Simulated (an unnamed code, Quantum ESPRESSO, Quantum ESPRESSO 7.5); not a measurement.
# Ballistic transmission: Sb chain with one C atom in line

Aim: the zero-bias transmission with pwcond for this junction: Sb chain with one C atom in line.

Method: plane-wave DFT, PBEsol, GBRV ultrasoft pseudopotentials (cross-check by the unnamed code with PAW datasets), in Quantum ESPRESSO 7.5.

## (1) Set-up

The cell holds 9 atoms: 8 Sb and 1 C. Its edges and angles: a = 7.500 Å, b = 7.500 Å, c = 23.190 Å, α = 90.0°, β = 90.0°, γ = 90.0°. Regions: left lead, 4 atoms (4 Sb); channel, 1 atom (1 C); right lead, 4 atoms (4 Sb). Vacuum lies along a and b. The structure is stacked along c, and the current runs across the ab planes.

## (2) Ground state

One periodic cell holds a stretch of lead, the junction and more lead; the atoms stay as built.

File scf.in:

```
&control
  prefix = 'scf'
  outdir = './out'
  pseudo_dir = './pseudo'
  calculation = 'scf'
  tprnfor = .true.
/
&system
  ibrav = 0
  nat = 9
  ntyp = 2
  ecutwfc = 34
  ecutrho = 170
  occupations = 'smearing'
  smearing = 'mv'
  degauss = 0.01
/
&electrons
  conv_thr = 1e-07
  mixing_beta = 0.25
  electron_maxstep = 120
  mixing_mode = 'local-TF'
/
ATOMIC_SPECIES
  Sb  121.7600  sb_pbesol_v1.4.uspp.F.UPF
  C   12.0110  c_pbesol_v1.2.uspp.F.UPF
CELL_PARAMETERS angstrom
  7.50000000000000 0.00000000000000 0.00000000000000
  0.00000000000000 7.50000000000000 0.00000000000000
  0.00000000000000 0.00000000000000 23.19000000000000
ATOMIC_POSITIONS crystal
  Sb  0.500000000000 0.500000000000 0.000000000000
  Sb  0.500000000000 0.500000000000 0.118585597240
  Sb  0.500000000000 0.500000000000 0.237171194480
  Sb  0.500000000000 0.500000000000 0.355756791721
  C   0.500000000000 0.500000000000 0.440707201380
  Sb  0.500000000000 0.500000000000 0.525657611039
  Sb  0.500000000000 0.500000000000 0.644243208279
  Sb  0.500000000000 0.500000000000 0.762828805520
  Sb  0.500000000000 0.500000000000 0.881414402760
K_POINTS automatic
  1 1 3 0 0 0
```

Command:

```sh
OMP_NUM_THREADS=1 mpirun -n 2 pw.x -nk 1 -in scf.in > scf.out
```

What it wrote:

```text
Program PWSCF v.7.5 starts
[citation notice left out]

     Parallel version (MPI & OpenMP), running on       2 processor cores
     Number of MPI processes:                 2
     Threads/MPI process:                     1

     MPI processes distributed on     1 nodes
[...]
Current dimensions of program PWSCF are:
     Max number of different atomic species (ntypx) = 10
     Max number of k-points (npk) =  40000
     Max angular momentum in pseudopotentials (lmaxx) =  4
     Message from routine setup:
     using ibrav=0 with symmetry is DISCOURAGED, use correct ibrav instead

     R & G space division:  proc/nbgrp/npool/nimage =       2
     Subspace diagonalization in iterative solution of the eigenvalue problem:
     a serial algorithm will be used

     Parallelization info
     --------------------
     sticks:   dense  smooth     PW     G-vecs:    dense   smooth      PW
     Min        1354    1088    276               164690   117870   15102
     Max        1355    1089    277               164703   117877   15109
     Sum        2709    2177    553               329393   235747   30211

     Using Slab Decomposition

     bravais-lattice index     =            0
     lattice parameter (alat)  =      14.1729  a.u.
     unit-cell volume          =    8802.7806 (a.u.)^3
     number of atoms/cell      =            9
     number of atomic types    =            2
     number of electrons       =       124.00
     number of Kohn-Sham states=           74
     kinetic-energy cutoff     =      34.0000  Ry
     charge density cutoff     =     170.0000  Ry
     scf convergence threshold =      1.0E-07
     mixing beta               =       0.2500
     number of iterations used =            8  local-TF  mixing
     Exchange-correlation= SLA  PW   PSX  PSC
                           (   1   4  10   8   0   0   0)

     celldm(1)=  14.172946  celldm(2)=   0.000000  celldm(3)=   0.000000
     celldm(4)=   0.000000  celldm(5)=   0.000000  celldm(6)=   0.000000

     crystal axes: (cart. coord. in units of alat)
               a(1) = (   1.000000   0.000000   0.000000 )
               a(2) = (   0.000000   1.000000   0.000000 )
               a(3) = (   0.000000   0.000000   3.092000 )

     reciprocal axes: (cart. coord. in units 2 pi/alat)
               b(1) = (  1.000000  0.000000  0.000000 )
               b(2) = (  0.000000  1.000000  0.000000 )
               b(3) = (  0.000000  0.000000  0.323415 )

     PseudoPot. # 1 for Sb read from file:
     ./pseudo/sb_pbesol_v1.4.uspp.F.UPF
     Pseudo is Ultrasoft + core correction, Zval = 15.0
     Generated by new atomic code, or converted to UPF format
     Using radial grid of  891 points,  6 beta functions with:
                l(1) =   0
                l(2) =   0
                l(3) =   1
                l(4) =   1
                l(5) =   2
                l(6) =   2
     Q(r) pseudized with  8 coefficients,  rinner =    1.350   1.350   1.350
                                                       1.350   1.350

     PseudoPot. # 2 for C  read from file:
     ./pseudo/c_pbesol_v1.2.uspp.F.UPF
     Pseudo is Ultrasoft + core correction, Zval =  4.0
     Generated by new atomic code, or converted to UPF format
     Using radial grid of  721 points,  4 beta functions with:
                l(1) =   0
                l(2) =   0
                l(3) =   1
                l(4) =   1
     Q(r) pseudized with  8 coefficients,  rinner =    1.100   1.100   1.100

     atomic species   valence    mass     pseudopotential
     Sb               15.00   121.76000     Sb( 1.00)
     C                 4.00    12.01100     C ( 1.00)

      8 Sym. Ops. (no inversion) found

   Cartesian axes

     site n.     atom                  positions (alat units)
         1        Sb     tau(   1) = (   0.5000000   0.5000000   0.0000000  )
         2        Sb     tau(   2) = (   0.5000000   0.5000000   0.3666667  )
         3        Sb     tau(   3) = (   0.5000000   0.5000000   0.7333333  )
         4        Sb     tau(   4) = (   0.5000000   0.5000000   1.1000000  )
         5        C      tau(   5) = (   0.5000000   0.5000000   1.3626667  )
         6        Sb     tau(   6) = (   0.5000000   0.5000000   1.6253333  )
         7        Sb     tau(   7) = (   0.5000000   0.5000000   1.9920000  )
         8        Sb     tau(   8) = (   0.5000000   0.5000000   2.3586667  )
         9        Sb     tau(   9) = (   0.5000000   0.5000000   2.7253333  )

     number of k points=     2  Marzari-Vanderbilt smearing, width (Ry)=  0.0100
                       cart. coord. in units 2pi/alat
        k(    1) = (   0.0000000   0.0000000   0.0000000), wk =   0.6666667
        k(    2) = (   0.0000000   0.0000000   0.1078051), wk =   1.3333333

     Dense  grid:   329393 G-vectors     FFT dimensions: (  60,  60, 192)

     Smooth grid:   235747 G-vectors     FFT dimensions: (  54,  54, 180)

     Estimated max dynamical RAM per process >     707.05 MB

     Estimated total dynamical RAM >       1.38 GB

     Initial potential from superposition of free atoms

     starting charge     115.9999, renormalised to     124.0000

     negative rho (up, down):  8.765E-04 0.000E+00
     Starting wfcs are   76 randomized atomic wfcs

     total cpu time spent up to now is        3.2 secs

     per-process dynamical memory:   179.4 Mb

     Self-consistent Calculation

     iteration #  1     ecut=    34.00 Ry     beta= 0.25
     Davidson diagonalization with overlap
     ethr =  1.00E-02,  avg # of iterations = 11.0

     negative rho (up, down):  1.065E-01 0.000E+00

     total cpu time spent up to now is       13.8 secs

     total energy              =   -1490.05109609 Ry
     estimated scf accuracy    <      10.98373706 Ry

     iteration #  2     ecut=    34.00 Ry     beta= 0.25
[...]
negative rho (up, down):  7.904E-01 0.000E+00

[...]
total energy              =   -1486.25651659 Ry
     estimated scf accuracy    <       7.68263576 Ry

     iteration #  3     ecut=    34.00 Ry     beta= 0.25
[...]
negative rho (up, down):  7.666E-01 0.000E+00

[...]
total energy              =   -1487.27714331 Ry
     estimated scf accuracy    <       0.90651948 Ry

     iteration #  4     ecut=    34.00 Ry     beta= 0.25
[...]
negative rho (up, down):  7.808E-01 0.000E+00

[...]
total energy              =   -1487.24328468 Ry
     estimated scf accuracy    <       0.31249783 Ry

[...]
total energy              =   -1487.17264004 Ry
     estimated scf accuracy    <       0.10601166 Ry

     iteration #  7     ecut=    34.00 Ry     beta= 0.25
[...]
Minimization algorithm failed to find Fermi energy: reverting to bisection
     Possible cause: smearing is larger than the electronic band-gap.

     negative rho (up, down):  2.802E-01 0.000E+00

[...]
total energy              =   -1487.18423033 Ry
     estimated scf accuracy    <       0.02117706 Ry

     iteration #  8     ecut=    34.00 Ry     beta= 0.25
[...]
Minimization algorithm failed to find Fermi energy: reverting to bisection
     Possible cause: smearing is larger than the electronic band-gap.

     negative rho (up, down):  4.079E-02 0.000E+00

[...]
total energy              =   -1487.17064738 Ry
     estimated scf accuracy    <       0.00775667 Ry

     iteration #  9     ecut=    34.00 Ry     beta= 0.25
[...]
Minimization algorithm failed to find Fermi energy: reverting to bisection
     Possible cause: smearing is larger than the electronic band-gap.

     negative rho (up, down):  1.102E-02 0.000E+00

[...]
total energy              =   -1487.17146244 Ry
     estimated scf accuracy    <       0.00103478 Ry

     iteration # 10     ecut=    34.00 Ry     beta= 0.25
[...]
Minimization algorithm failed to find Fermi energy: reverting to bisection
     Possible cause: smearing is larger than the electronic band-gap.

     negative rho (up, down):  1.289E-03 0.000E+00

[...]
total energy              =   -1487.17133401 Ry
     estimated scf accuracy    <       0.00024478 Ry

     iteration # 11     ecut=    34.00 Ry     beta= 0.25
[...]
Minimization algorithm failed to find Fermi energy: reverting to bisection
     Possible cause: smearing is larger than the electronic band-gap.

     negative rho (up, down):  8.147E-04 0.000E+00

[...]
total energy              =   -1487.17133165 Ry
     estimated scf accuracy    <       0.00004158 Ry

     iteration # 12     ecut=    34.00 Ry     beta= 0.25
[...]
Minimization algorithm failed to find Fermi energy: reverting to bisection
     Possible cause: smearing is larger than the electronic band-gap.

     negative rho (up, down):  4.529E-05 0.000E+00

[...]
total energy              =   -1487.17131930 Ry
     estimated scf accuracy    <       0.00001985 Ry

     iteration # 13     ecut=    34.00 Ry     beta= 0.25
[...]
Minimization algorithm failed to find Fermi energy: reverting to bisection
     Possible cause: smearing is larger than the electronic band-gap.

     negative rho (up, down):  3.238E-05 0.000E+00

[...]
total energy              =   -1487.17131427 Ry
     estimated scf accuracy    <       0.00000594 Ry

     iteration # 14     ecut=    34.00 Ry     beta= 0.25
[...]
Minimization algorithm failed to find Fermi energy: reverting to bisection
     Possible cause: smearing is larger than the electronic band-gap.

     negative rho (up, down):  1.079E-04 0.000E+00

[...]
total energy              =   -1487.17132812 Ry
     estimated scf accuracy    <       0.00000348 Ry

     iteration # 15     ecut=    34.00 Ry     beta= 0.25
[...]
Minimization algorithm failed to find Fermi energy: reverting to bisection
     Possible cause: smearing is larger than the electronic band-gap.

     negative rho (up, down):  1.358E-04 0.000E+00

[...]
total energy              =   -1487.17132799 Ry
     estimated scf accuracy    <       0.00000092 Ry

     iteration # 16     ecut=    34.00 Ry     beta= 0.25
[...]
Minimization algorithm failed to find Fermi energy: reverting to bisection
     Possible cause: smearing is larger than the electronic band-gap.

     negative rho (up, down):  1.784E-04 0.000E+00

[...]
total energy              =   -1487.17132773 Ry
     estimated scf accuracy    <       0.00000054 Ry

     iteration # 17     ecut=    34.00 Ry     beta= 0.25
[...]
Minimization algorithm failed to find Fermi energy: reverting to bisection
     Possible cause: smearing is larger than the electronic band-gap.

     negative rho (up, down):  1.757E-04 0.000E+00

[...]
End of self-consistent calculation

          k = 0.0000 0.0000 0.0000 ( 29561 PWs)   bands (ev):

   -31.0710 -31.0508 -31.0012 -30.8845 -30.8486 -30.8486 -30.8452 -30.8449
   -30.8446 -30.8445 -30.8437 -30.8437 -30.8282 -30.8282 -30.8196 -30.7779
   -30.7779 -30.7653 -30.7653 -30.7460 -30.7445 -30.7445 -30.7385 -30.7375
   -30.7331 -30.7325 -30.7279 -30.7275 -30.7248 -30.7247 -30.6968 -30.6968
   -30.6965 -30.6964 -30.6802 -30.6802 -30.6686 -30.6686 -30.6270 -30.5767
   -13.8693 -12.3147 -12.2600 -11.6046 -11.5656 -10.3723 -10.0880  -8.5629
    -7.7735  -5.6763  -5.0042  -4.2818  -4.2818  -3.6074  -3.6074  -3.4672
    -3.4672  -2.7755  -2.7755  -2.6720  -2.6720  -2.4937  -1.6224  -1.4627
    -1.4627  -1.4259  -1.4259  -0.3333  -0.3333   0.3760   0.3760   1.1667
     1.2936   1.5318

          k = 0.0000 0.0000 0.1078 ( 29462 PWs)   bands (ev):

   -31.0694 -31.0532 -30.9990 -30.8863 -30.8475 -30.8475 -30.8449 -30.8448
   -30.8446 -30.8446 -30.8446 -30.8442 -30.8273 -30.8273 -30.8163 -30.7790
   -30.7790 -30.7636 -30.7636 -30.7470 -30.7451 -30.7451 -30.7382 -30.7374
   -30.7329 -30.7323 -30.7277 -30.7272 -30.7246 -30.7246 -30.6966 -30.6966
   -30.6963 -30.6963 -30.6800 -30.6800 -30.6684 -30.6684 -30.6263 -30.5762
   -13.8693 -12.3715 -12.1249 -11.8917 -11.2163 -10.7492  -9.6776  -8.9359
    -7.3900  -6.1942  -4.4016  -4.2810  -4.2810  -3.6568  -3.6568  -3.3382
    -3.3382  -3.1409  -3.0472  -3.0472  -2.3365  -2.3365  -1.9050  -1.9050
    -0.9842  -0.9842  -0.9534  -0.5321  -0.5321   0.4361   0.4361   0.5015
     1.3455   1.4415

     the Fermi energy is    -2.2145 ev

!    total energy              =   -1487.17132821 Ry
     estimated scf accuracy    <       0.00000003 Ry
     smearing contrib. (-TS)   =       0.00254067 Ry
     internal energy E=F+TS    =   -1487.17386888 Ry

     The total energy is F=E-TS. E is the sum of the following terms:
     one-electron contribution =   -1731.72396433 Ry
     hartree contribution      =     881.80565487 Ry
     xc contribution           =    -350.87370472 Ry
     ewald contribution        =    -286.38185470 Ry

     convergence has been achieved in  17 iterations

     negative rho (up, down):  1.757E-04 0.000E+00

     Forces acting on atoms (cartesian axes, Ry/au):

     atom    1 type  1   force =     0.00000000    0.00000000    0.03106452
     atom    2 type  1   force =     0.00000000    0.00000000   -0.01152916
     atom    3 type  1   force =     0.00000000    0.00000000   -0.03285631
     atom    4 type  1   force =     0.00000000    0.00000000    0.02155022
     atom    5 type  2   force =     0.00000000    0.00000000    0.00001325
     atom    6 type  1   force =     0.00000000    0.00000000   -0.02155505
     atom    7 type  1   force =     0.00000000    0.00000000    0.03285623
     atom    8 type  1   force =     0.00000000    0.00000000    0.01152629
     atom    9 type  1   force =     0.00000000    0.00000000   -0.03106998

     Total force =     0.072693     Total SCF correction =     0.000474

[...]
=------------------------------------------------------------------------------=
   JOB DONE.
=------------------------------------------------------------------------------=
```

The job ended after 2.3 min (2 MPI ranks of Arm Neoverse V1, shared host; peak memory 1.4 GiB).

This step gave:

```
free energy  : -20233.9967 eV
Fermi energy : -2.215 eV
```

The program's own clock; routines nest. Time by routine:

| routine | wall time (s) | calls |
| --- | --- | --- |
| PWSCF | 138.2 | 1 |
| electrons | 133.2 | 1 |
| c_bands | 81.06 | 17 |
| cegterg | 79.63 | 34 |
| h_psi | 55.37 | 168 |
| fftw | 50 | 14506 |
| vloc_psi | 43.98 | 168 |
| sum_band | 23.88 | 17 |
| mix_rho | 14.77 | 17 |
| newd | 11.84 | 18 |
| ffts | 9.66 | 2003 |
| calbec | 8.21 | 210 |
| h_psi:calbec | 5.45 | 168 |
| add_vuspsi | 5.42 | 168 |

The run needed 17 iterations to bring the estimated error under 1e-07 Ry; the largest force on any atom, held or free, is 0.84 eV/Å.

(Continued in part 2 of 4.)

[Logs are printed without paths, hosts, clocks, repeated set-up lines and the standing remarks that a program may print on its own settings, such as how far it seeks lower states.]

[Hosts, paths, dates, database ids (printed as entryN), source tags and the programs' standing remarks are cut or masked in the printed files.]

[Maps of the electrostatic potential energy from the unnamed code leave out the sawtooth potential of an applied field or a dipole correction, so their vacuum need not be flat; planar profiles and work functions include it.]
